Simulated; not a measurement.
## Phonon-limited resistivity of MnS (Fm-3m)

Aim: how strongly do electrons couple to phonons in MnS (Fm-3m), and what resistivity does that give?

Calculated with an electronic-structure code; DFT PBE, scalar-relativistic, plane waves, PAW.

**1. Set-up**

The structure is cubic, space group Fm-3m (No. 225). The conventional cell has a = 5.209 Å, b = 5.209 Å, c = 5.209 Å, α = 90.00°, β = 90.00°, γ = 90.00°. Mn has 6 S at 2.60 Å nearest. Nearest to S lie 6 Mn at 2.60 Å. Farther neighbours and most contacts between anions are not listed.

Coordinates:

```cif
data_structure
_symmetry_space_group_name_H-M 'P 1'
_symmetry_Int_Tables_number 1
_cell_length_a 3.6833
_cell_length_b 3.6833
_cell_length_c 3.6833
_cell_angle_alpha 60.000
_cell_angle_beta 60.000
_cell_angle_gamma 60.000
_cell_volume 35.33
loop_
_atom_site_label
_atom_site_type_symbol
_atom_site_fract_x
_atom_site_fract_y
_atom_site_fract_z
_atom_site_occupancy
Mn1 Mn 0.00000 0.00000 0.00000 1
S2 S 0.50000 0.50000 0.50000 1
```

**2. Relaxation**

The structure is brought to rest under this functional.

The input, input.yaml:

```yaml
crystal:
  lattice:
    - [0.0, 2.6045, 2.6045]
    - [2.6045, 0.0, 2.6045]
    - [2.6045, 2.6045, 0.0]
  atoms:
    - { symbol: Mn, position: [0.0, 0.0, 0.0], spin: 4.6 }
    - { symbol: S, position: [0.5, 0.5, 0.5], spin: 0.15 }
kpoints:
  mp_grid: { grid: [10, 10, 10] }
hamiltonian:
  xc: pbe
scf:
  occupations: { method: gaussian, width: 0.1 }
output:
  forces: true
  stress: true
  eigenvalues: true
  populations: true
magnetization:
  spin_polarized: true
relax:
  adjacent_minimum: "off"
  f_tol: 0.005
  max_steps: 80
  cell: { stress_tol: 0.05 }
```

Launch:

```sh
$ dft run input.yaml --threads 4 --pin off --max-ram 10240MiB --backend cpu --events-out ev --progress --plain --runs-dir out
```

Numbers of over 12 decimals in the logs are rounded to 6 here.

The log of the run:

```text
Engine: dft, aarch64-unknown-linux-gnu
Pseudopotentials: kind: paw
Pseudopotential: Mn, paw, valence charge 15, recommended cutoff 420 eV (normal), Mn.paw
Pseudopotential: S, paw, valence charge 6, recommended cutoff 420 eV (normal), S.paw
Functional definition: PBE
  parameter kappa = 0.804
  parameter beta = 0.066725
  exchange = pbe_x(kappa = kappa, mu = beta*pi^2/3)
  correlation = pbe_c(beta = beta)
Crystal: 2 atoms, lattice volume = 35.335 Å³
Basis set: ecut = 420 eV, 701 PW (Γ), exchange–correlation on 50×50×50 points (8 copies of the dense FFT grid, shifted against one another)
Bands: 17, of which v1, the nominal top of the filled ones, is band 11 counted from 1 (10 counted from 0)
Symmetry: 48 space group operations
Space group: Fm-3m (ITA 225), of the structure as read, at distance tolerance 3.3e-5 Å
Magnetic group: BNS 225.116 (UNI 1618), of the structure as read, at distance tolerance 3.3e-5 Å
k-points: 47 of 1000
Non-local potential: Mn, projectors of the file, l = 0: 3, l = 1: 2, l = 2: 3, l = 3: 1
Non-local potential: S, projectors of the file, l = 0: 2, l = 1: 2, l = 2: 2
PAW form: soft (Blöchl's): semilocal exchange-correlation on the pseudo side does not see the compensation charge
PAW one-centre angular grid: Mn, 590 points (default); XC on 64 Gauss nodes
PAW one-centre angular grid: S, 110 points (default); XC on 64 Gauss nodes
Initial density: superposition of atomic densities (chi_scale 0.1, normalization cell, long waves kept (reshape's long-wave potential 0.00 eV rms))
Starting moments: Σ|m| = 4.75 μB on 2 of 2 sites
Initial wavefunctions: pseudopotential atomic-orbital guess
Functional: x = pbe(κ = 0.804, μ = 0.219515), c = pbe(β = 0.066725)
SCF iter   1: F=—  HF=-4801.384271 eV  |F-HF|=—  |Δ(HF+E_count)|=         —  Δρ=5.53e-2 (↑5.53e-2 ↓3.54e-2)  dr2=2.59e0  dr2_m=4.53e-2  M=4.616 μB ∫|m|=4.616 μB  β_m=0.30  ethr=3.10e-3  ⟨swp⟩=4.2  Hψ=7388  notcnv=0
Mixer restart at iter 1: flushing history
preconditioner: auto → Kerker (q_TF=auto, 2.502 Å⁻¹)  [metal: Δε(μ)=0.065 eV  Ē_g=9.460 eV  σ=0.100 eV  W_gap=0.32  n_scr=14 (ndim 8)  ℏωp=22.5 eV  f_vac=0.000  D(μ)=1.13/eV (n_scr^D=8)]
spin=Collinear: Kerker preconditioning applied to the charge; magnetization (m = ρ↑ − ρ↓) channel mixes plain (no charge-response kernel on spin).
SCF iter   2: F=—  HF=-4801.419766 eV  |F-HF|=—  |Δ(HF+E_count)|=   3.55e-2  Δρ=2.22e-2 (↑2.22e-2 ↓1.99e-2)  dr2=6.78e-1  dr2_m=3.39e-3  M=4.625 μB ∫|m|=4.625 μB  β_m=0.41  ethr=3.10e-3  ⟨swp⟩=2.5  Hψ=3420  notcnv=0  defer=153
SCF iter   3: F=—  HF=-4801.671860 eV  |F-HF|=—  |Δ(HF+E_count)|=   2.52e-1  Δρ=7.41e-3 (↑5.75e-3 ↓7.41e-3)  dr2=5.60e-2  dr2_m=2.24e-3  M=4.643 μB ∫|m|=4.643 μB  β_m=0.63  ethr=3.10e-3  ⟨swp⟩=2.1  Hψ=2490  notcnv=0  defer=150
SCF iter   4: F=—  HF=-4801.809407 eV  |F-HF|=—  |Δ(HF+E_count)|=         —  Δρ=5.01e-3 (↑3.42e-3 ↓5.01e-3)  dr2=2.20e-2  dr2_m=1.70e-3  M=4.712 μB ∫|m|=4.712 μB  β_m=0.63  ethr=2.67e-4  ⟨swp⟩=2.0  Hψ=2765  notcnv=0  defer=150
Mixer restart at iter 4: flushing history
SCF iter   5: F=—  HF=-4801.823902 eV  |F-HF|=—  |Δ(HF+E_count)|=   1.45e-2  Δρ=3.29e-3 (↑2.76e-3 ↓3.29e-3)  dr2=9.96e-3  dr2_m=1.59e-3  M=4.729 μB ∫|m|=4.729 μB  β_m=0.72  ethr=1.05e-4  ⟨swp⟩=2.6  Hψ=2585  notcnv=0  defer=150
SCF iter   6: F=—  HF=-4801.826287 eV  |F-HF|=—  |Δ(HF+E_count)|=   2.38e-3  Δρ=1.64e-3 (↑1.64e-3 ↓8.12e-4)  dr2=1.79e-3  dr2_m=1.11e-4  M=4.737 μB ∫|m|=4.737 μB  β_m=0.70  ethr=4.74e-5  ⟨swp⟩=2.1  Hψ=2432  notcnv=0  defer=150
SCF iter   7: F=—  HF=-4801.825080 eV  |F-HF|=—  |Δ(HF+E_count)|=   1.21e-3  Δρ=8.16e-4 (↑5.19e-4 ↓8.16e-4)  dr2=2.87e-4  dr2_m=3.01e-5  M=4.740 μB ∫|m|=4.740 μB  β_m=0.85  ethr=8.53e-6  ⟨swp⟩=2.0  Hψ=2768  notcnv=0  defer=150
SCF iter   8: F=—  HF=-4801.826071 eV  |F-HF|=—  |Δ(HF+E_count)|=   9.91e-4  Δρ=2.35e-4 (↑1.59e-4 ↓2.35e-4)  dr2=3.08e-5  dr2_m=5.90e-6  M=4.735 μB ∫|m|=4.735 μB  β_m=0.92  ethr=1.36e-6  ⟨swp⟩=2.0  Hψ=2248  notcnv=0  defer=150
SCF iter   9: F=—  HF=-4801.826140 eV  |F-HF|=—  |Δ(HF+E_count)|=   6.91e-5  Δρ=8.13e-5 (↑6.40e-5 ↓8.13e-5)  dr2=3.72e-6  dr2_m=1.08e-6  M=4.734 μB ∫|m|=4.734 μB  β_m=0.96  ethr=1.47e-7  ⟨swp⟩=2.1  Hψ=2116  notcnv=0  defer=150
SCF iter  10: F=—  HF=-4801.826144 eV  |F-HF|=—  |Δ(HF+E_count)|=   4.15e-6  Δρ=9.52e-6 (↑9.52e-6 ↓7.56e-6)  dr2=6.34e-8  dr2_m=1.28e-8  M=4.734 μB ∫|m|=4.734 μB  β_m=0.98  ethr=1.77e-8  ⟨swp⟩=2.0  Hψ=2193  notcnv=0  defer=150
SCF iter  11: F=-4801.826144 eV  HF=-4801.826144 eV  |F-HF|=4.48e-9  |Δ(HF+E_count)|=   5.21e-8  Δρ=4.14e-6 (↑4.14e-6 ↓2.32e-6)  dr2=1.13e-8  dr2_m=4.94e-10  M=4.734 μB ∫|m|=4.734 μB  ethr=3.02e-10  ⟨swp⟩=4.6  Hψ=6410  notcnv=0
SCF 1 converged in 11 iterations: F = -4801.826144 eV  dr2 = 1.13e-8
  greatest PAW one-centre occupation: 1.003 electrons in one spin orbital (limit 2), on the Mn atom at site 0 (counted from 0), in its partial waves of l = 1
relax step   1: F+E_penalty+E_count = -4801.82614395 eV  Δ(F+E_penalty+E_count) = +0.000e0 eV  max|allowed force component| = 2.025e-29 eV/Å  Δτ_max = 0.0000 Å  P = -2.673 GPa  Ω = 35.335 Å³  (11 SCF iters, dr2 threshold 1.00e-7 eV, accepted)
Crystal: 2 atoms, lattice volume = 34.292 Å³
Basis set: ecut = 420 eV, 645 PW (Γ), exchange–correlation on 50×50×50 points (8 copies of the dense FFT grid, shifted against one another)
Initial density: handed on by an earlier stage of this run
Starting moments: Σ|m| = 4.75 μB on 2 of 2 sites; this step starts from the density that it was given
Initial wavefunctions: those handed on with the density
iter 1 solved again at ethr=3.07e-6 eV; its pass at ethr=3.10e-3 eV (dr2=6.45e-4 eV) is discarded
SCF iter   1: F=—  HF=-4801.836962 eV  |F-HF|=—  |Δ(HF+E_count)|=         —  Δρ=3.74e-3 (↑3.74e-3 ↓3.26e-3)  dr2=6.82e-4  dr2_m=3.65e-3  M=4.665 μB ∫|m|=4.665 μB  β_m=0.65  ethr=3.07e-6  ⟨swp⟩=1.9  Hψ=9049  notcnv=0
preconditioner: auto → none  [metal: Δε(μ)=0.045 eV  Ē_g=9.722 eV  σ=0.100 eV  W_gap=0.25  n_scr=0 (ndim 8)  ℏωp=22.9 eV  f_vac=0.000  D(μ)=1.00/eV (n_scr^D=8)]
SCF iter   2: F=—  HF=-4801.838048 eV  |F-HF|=—  |Δ(HF+E_count)|=   1.09e-3  Δρ=1.43e-3 (↑1.43e-3 ↓1.43e-3)  dr2=6.96e-5  dr2_m=6.21e-4  M=4.662 μB ∫|m|=4.662 μB  β_m=0.65  ethr=3.07e-6  ⟨swp⟩=2.0  Hψ=2179  notcnv=0
SCF iter   3: F=—  HF=-4801.838817 eV  |F-HF|=—  |Δ(HF+E_count)|=   7.69e-4  Δρ=3.37e-4 (↑2.66e-4 ↓3.37e-4)  dr2=1.65e-5  dr2_m=2.67e-5  M=4.658 μB ∫|m|=4.658 μB  β_m=0.66  ethr=3.31e-7  ⟨swp⟩=2.0  Hψ=2342  notcnv=0
[...]
Crystal: 2 atoms, lattice volume = 33.498 Å³
iter 1 solved again at ethr=1.79e-6 eV; its pass at ethr=3.10e-3 eV (dr2=3.76e-4 eV) is discarded
SCF iter   1: F=—  HF=-4801.840641 eV  |F-HF|=—  |Δ(HF+E_count)|=         —  Δρ=3.36e-3 (↑3.36e-3 ↓2.79e-3)  dr2=4.03e-4  dr2_m=2.77e-3  M=4.597 μB ∫|m|=4.597 μB  β_m=0.65  ethr=1.79e-6  ⟨swp⟩=1.9  Hψ=9081  notcnv=0
preconditioner: auto → none  [metal: Δε(μ)=0.038 eV  Ē_g=9.826 eV  σ=0.100 eV  W_gap=0.21  n_scr=0 (ndim 8)  ℏωp=23.1 eV  f_vac=0.000  D(μ)=1.29/eV (n_scr^D=14)]
SCF iter   2: F=—  HF=-4801.841304 eV  |F-HF|=—  |Δ(HF+E_count)|=   6.63e-4  Δρ=1.30e-3 (↑1.12e-3 ↓1.30e-3)  dr2=6.38e-5  dr2_m=4.32e-4  M=4.594 μB ∫|m|=4.595 μB  β_m=0.65  ethr=1.79e-6  ⟨swp⟩=2.0  Hψ=2190  notcnv=0
SCF iter   3: F=—  HF=-4801.841904 eV  |F-HF|=—  |Δ(HF+E_count)|=   6.00e-4  Δρ=6.35e-4 (↑6.35e-4 ↓3.37e-4)  dr2=2.02e-5  dr2_m=6.88e-5  M=4.588 μB ∫|m|=4.588 μB  β_m=0.63  ethr=3.04e-7  ⟨swp⟩=2.0  Hψ=2571  notcnv=0
SCF iter   4: F=—  HF=-4801.841964 eV  |F-HF|=—  |Δ(HF+E_count)|=   5.95e-5  Δρ=1.51e-4 (↑1.34e-4 ↓1.51e-4)  dr2=2.29e-5  dr2_m=6.38e-7  M=4.587 μB ∫|m|=4.587 μB  β_m=0.55  ethr=9.61e-8  ⟨swp⟩=2.0  Hψ=2596  notcnv=0
SCF iter   5: F=—  HF=-4801.841979 eV  |F-HF|=—  |Δ(HF+E_count)|=   1.50e-5  Δρ=8.59e-5 (↑4.04e-5 ↓8.59e-5)  dr2=1.78e-6  dr2_m=1.05e-6  M=4.586 μB ∫|m|=4.586 μB  β_m=0.77  ethr=9.61e-8  ⟨swp⟩=2.2  Hψ=2322  notcnv=0
SCF iter   6: F=—  HF=-4801.841995 eV  |F-HF|=—  |Δ(HF+E_count)|=   1.64e-5  Δρ=1.34e-5 (↑1.34e-5 ↓7.31e-6)  dr2=8.58e-8  dr2_m=1.99e-8  M=4.584 μB ∫|m|=4.584 μB  β_m=0.89  ethr=8.47e-9  ⟨swp⟩=2.0  Hψ=2557  notcnv=0
SCF iter   7: F=-4801.841995 eV  HF=-4801.841995 eV  |F-HF|=2.04e-8  |Δ(HF+E_count)|=   3.53e-7  Δρ=5.10e-6 (↑5.10e-6 ↓4.43e-6)  dr2=2.71e-8  dr2_m=3.23e-10  M=4.584 μB ∫|m|=4.584 μB  ethr=4.09e-10  ⟨swp⟩=2.1  Hψ=5060  notcnv=0
SCF 3 converged in 7 iterations: F = -4801.841995 eV  dr2 = 2.71e-8
relax step   3: F+E_penalty+E_count = -4801.84199527 eV  Δ(F+E_penalty+E_count) = -3.033e-3 eV  max|allowed force component| = 2.465e-31 eV/Å  Δτ_max = 0.0000 Å  P = +0.016 GPa  Ω = 33.498 Å³  energy of the carried Pulay correction = +4.669e-4 eV  (7 SCF iters, dr2 threshold 2.00e-7 eV, accepted)
Initial wavefunctions: pseudopotential atomic-orbital guess (no wavefunctions were taken with the density)
iter 1 solved again at ethr=2.72e-8 eV; its pass at ethr=3.10e-3 eV (dr2=5.72e-6 eV) is discarded
SCF iter   1: F=—  HF=-4801.841512 eV  |F-HF|=—  |Δ(HF+E_count)|=         —  Δρ=6.54e-5 (↑4.16e-5 ↓6.54e-5)  dr2=1.55e-6  dr2_m=2.90e-7  M=4.584 μB ∫|m|=4.584 μB  β_m=0.65  ethr=2.72e-8  ⟨swp⟩=3.0  Hψ=12482  notcnv=0
preconditioner: auto → none  [metal: Δε(μ)=0.032 eV  Ē_g=9.831 eV  σ=0.100 eV  W_gap=0.18  n_scr=0 (ndim 8)  ℏωp=23.1 eV  f_vac=0.000  D(μ)=1.39/eV (n_scr^D=14)]
SCF iter   2: F=—  HF=-4801.841511 eV  |F-HF|=—  |Δ(HF+E_count)|=   4.63e-7  Δρ=2.34e-5 (↑1.59e-5 ↓2.34e-5)  dr2=1.58e-7  dr2_m=3.75e-8  M=4.584 μB ∫|m|=4.584 μB  β_m=0.52  ethr=7.37e-9  ⟨swp⟩=1.9  Hψ=2019  notcnv=0
SCF iter   3: F=—  HF=-4801.841512 eV  |F-HF|=—  |Δ(HF+E_count)|=   4.80e-7  Δρ=2.41e-5 (↑2.41e-5 ↓1.19e-5)  dr2=6.16e-8  dr2_m=7.67e-8  M=4.584 μB ∫|m|=4.584 μB  β_m=0.50  ethr=7.51e-10  ⟨swp⟩=2.0  Hψ=2603  notcnv=0
SCF iter   4: F=—  HF=-4801.841512 eV  |F-HF|=—  |Δ(HF+E_count)|=   1.11e-7  Δρ=1.12e-5 (↑9.01e-6 ↓1.12e-5)  dr2=1.66e-8  dr2_m=2.80e-8  M=4.584 μB ∫|m|=4.584 μB  β_m=0.75  ethr=2.93e-10  ⟨swp⟩=2.2  Hψ=2174  notcnv=0
SCF iter   5: F=—  HF=-4801.841512 eV  |F-HF|=—  |Δ(HF+E_count)|=   2.47e-7  Δρ=1.03e-5 (↑1.03e-5 ↓3.87e-6)  dr2=1.23e-8  dr2_m=1.41e-8  M=4.584 μB ∫|m|=4.584 μB  β_m=0.77  ethr=7.93e-11  ⟨swp⟩=2.0  Hψ=2604  notcnv=0
SCF iter   6: F=—  HF=-4801.841512 eV  |F-HF|=—  |Δ(HF+E_count)|=   1.92e-8  Δρ=2.45e-6 (↑1.02e-6 ↓2.45e-6)  dr2=4.53e-9  dr2_m=2.59e-10  M=4.584 μB ∫|m|=4.584 μB  β_m=0.75  ethr=5.84e-11  ⟨swp⟩=2.0  Hψ=2209  notcnv=0
SCF iter   7: F=—  HF=-4801.841512 eV  |F-HF|=—  |Δ(HF+E_count)|=   1.34e-8  Δρ=6.87e-8 (↑6.87e-8 ↓5.12e-8)  dr2=2.59e-12  dr2_m=3.03e-13  M=4.584 μB ∫|m|=4.584 μB  β_m=0.88  ethr=2.16e-11  ⟨swp⟩=2.4  Hψ=2524  notcnv=0
SCF iter   8: F=-4801.841512 eV  HF=-4801.841512 eV  |F-HF|=6.37e-12  |Δ(HF+E_count)|=  2.67e-10  Δρ=9.54e-8 (↑3.16e-8 ↓9.54e-8)  dr2=5.92e-12  dr2_m=3.59e-13  M=4.584 μB ∫|m|=4.584 μB  ethr=1.00e-12  ⟨swp⟩=3.7  Hψ=6007  notcnv=0
SCF 4 converged in 8 iterations: F = -4801.841512 eV  dr2 = 5.92e-12
relax step   4: F+E_penalty+E_count = -4801.84151203 eV  Δ(F+E_penalty+E_count) = +4.832e-4 eV  max|allowed force component| = 3.287e-31 eV/Å  Δτ_max = 0.0000 Å  P = +0.019 GPa  Ω = 33.498 Å³  stress off target by 1.93e-2 GPa  SCF on the basis re-selected at this cell (its energy is not comparable with the rows above)  (8 SCF iters)
basis re-selected at this cell: Δ(F+E_penalty+E_count) = +4.832e-4 eV, ΔP = +0.003 GPa vs the last step (what re-selecting the basis moved, of the pressure what is left beyond the Pulay correction that the steps carried, after the strain that the cell walked since its last selection, with what the two solves' SCF thresholds leave and, on support functions, any second-order correction that the steps lacked; it is no m [...]
SCF converged after 8 iterations
Magnetization: 4.5837 μB (12.7919 up, 8.2081 down)
Absolute magnetization: 4.5839 μB (∫|ρ↑−ρ↓|, with the PAW one-centre terms)
Spin contamination: 0.0355 ħ² per cell (⟨S²⟩ above its minimum at these occupations)
Per-site moments (μB) at R_I (Å): [(4.087055, 1.055412), (0.142152, 1.055412)]
Free energy (F): -4801.841512 eV
Harris-Foulkes:  -4801.841512 eV  (|F-HF|=6.37e-12)
Internal energy: -4801.834525 eV  (E = F + TS)
E sigma→0 (E₀):  -4801.838019 eV
Entropy (-TS):   -0.006987 eV (-3.493 meV/atom)
Fermi energy:    11.160834 eV
--- Per-component energies (eV) ---
  E_band       = -282.122267
  E_kinetic    = 407.476579
  E_local      = -2402.420685  (includes V_loc(G=0)·N_el)
  E_nonlocal   = 280.293962
  E_hartree    = 988.200943
  E_xc         = -208.651163
  E_vxc        = -230.098686  (∫ρ·V_xc dr)
  E_paw        = -1907.064864  (= ΣΔE_a)
  E_vpaw       = -313.775454  (= ΣTr[D̂ρ^β])
  E_aug_tail   = -0.000008  (compensation charges beyond the density's cutoff)
  E_ewald      = -1959.669288
  E_smearing   = -0.006987  (= −TS)
  E_closure    = 0.000000  (closes the sum)
  Σ components = -4801.841512   (vs F -4801.841512, Δ=0.00e0)
--- Forces (eV/Å), atoms counted from 1 ---
  atom   1  Mn     0.00000000     0.00000000    -0.00000000
  atom   2  S     -0.00000000     0.00000000     0.00000000
  max |Σ_I F_I| component: 4.27e-31 eV/Å
--- Stress (GPa, compression-positive) ---
        0.019280      -0.000000      -0.000000
       -0.000000       0.019280      -0.000000
       -0.000000      -0.000000       0.019280
  P = ⅓ Tr σ = 0.0193 GPa (0.193 kbar)
--- Band table (eV; the first three rows and the last of 94) ---
  k-point 0 ↑: bands = [... 7 lower, 7.7443, 7.8495, 7.8495, 9.1776, 9.1776, 9.1776, 13.2348, 19.7373, ... 2 higher]
  k-point 1 ↑: bands = [... 7 lower, 7.4851, 7.8127, 7.8127, 8.7964, 9.5812, 9.5812, 13.8804, 18.9164, ... 2 higher]
  k-point 2 ↑: bands = [... 7 lower, 6.9323, 7.9475, 7.9475, 8.5478, 10.2958, 10.2958, 14.8273, 18.1645, ... 2 higher]
  k-point 46 ↓: bands = [... 7 lower, 6.8117, 11.6824, 12.2725, 12.3418, 12.6419, 12.6553, 16.3897, 18.6289, ... 2 higher]
--- Relaxed structure (3 steps of the walk, 3 accepted, 1 SCFs on fresh bases) ---
  F+E_penalty+E_count = -4801.84151203 eV   max|allowed force component| = 3.287e-31 eV/Å   (the final SCF, on the basis selected at the relaxed cell)
  cell:  # Å, volume = 33.4984 Å³
    - [0, 2.558575, 2.558575]
    - [2.558575, 0, 2.558575]
    - [2.558575, 2.558575, 0]
  atoms:
    - { symbol: Mn, position: [0, 0, 0] }
    - { symbol: S, position: [0.5, 0.5, 0.5] }
--- Löwdin populations: 2 sites ---
  site symbol       q [e]    m [muB]
     0     Mn     14.0357     4.3302
     1      S      6.8061     0.2197
  spilling = 0.007533 (of n_electrons = 21.000000)
```

Elapsed: 4.4 s, on 4 threads of Arm Neoverse V2, shared host; peak memory 0.34 GiB; 15 s of CPU time.

Relaxation path:

```tsv
step	energy less that of the first step (eV)	largest force component (eV/Å)	pressure (GPa)	volume (Å³)
1	0.0000	0.0000	-2.67	35.33
2	-0.0128	0.0000	-1.19	34.29
3	-0.0159	0.0000	0.02	33.50
4*	-0.0154	0.0000	0.02	33.50
```

Relaxation steps marked * repeat the geometry before them on a plane-wave basis chosen anew for their cell, so energy and pressure can jump there.

The run keeps the 48 symmetry operations that it works with, so distortions that break them were not tested.

```tsv
conventional cell, symmetrised	before	after	change
a (Å)	5.209	5.117	-1.8 %
b (Å)	5.209	5.117	-1.8 %
c (Å)	5.209	5.117	-1.8 %
volume (Å³/atom)	17.67	16.75	-5.2 %
```

The relaxed structure:

```
Mn S
1.0
     0.00000    2.55857    2.55857
     2.55857    0.00000    2.55857
     2.55857    2.55857    0.00000
Mn S
1 1
Direct
  0.00000 0.00000 0.00000
  0.50000 0.50000 0.50000
```

This step gave:

```
magnetization          : 4.584 μB
absolute magnetization : 4.584 μB
site moments           : 4.087, 0.1422 μB
pressure               : 0.01928 GPa
volume per atom        : 16.75 Å³
metallic on mesh       : yes
gap on the k-mesh      : 0 eV
```

The largest force is now zero by symmetry and the largest stress component 0.019 GPa, small enough for phonons.

[end of part 1 of 5]

[Logs are printed without paths, hosts, clocks, repeated set-up lines and the standing remarks that a program may print on its own settings, such as how far it seeks lower states.]

[Hosts, paths, dates, database ids (printed as entryN), source tags and the programs' standing remarks are cut or masked in the printed files.]
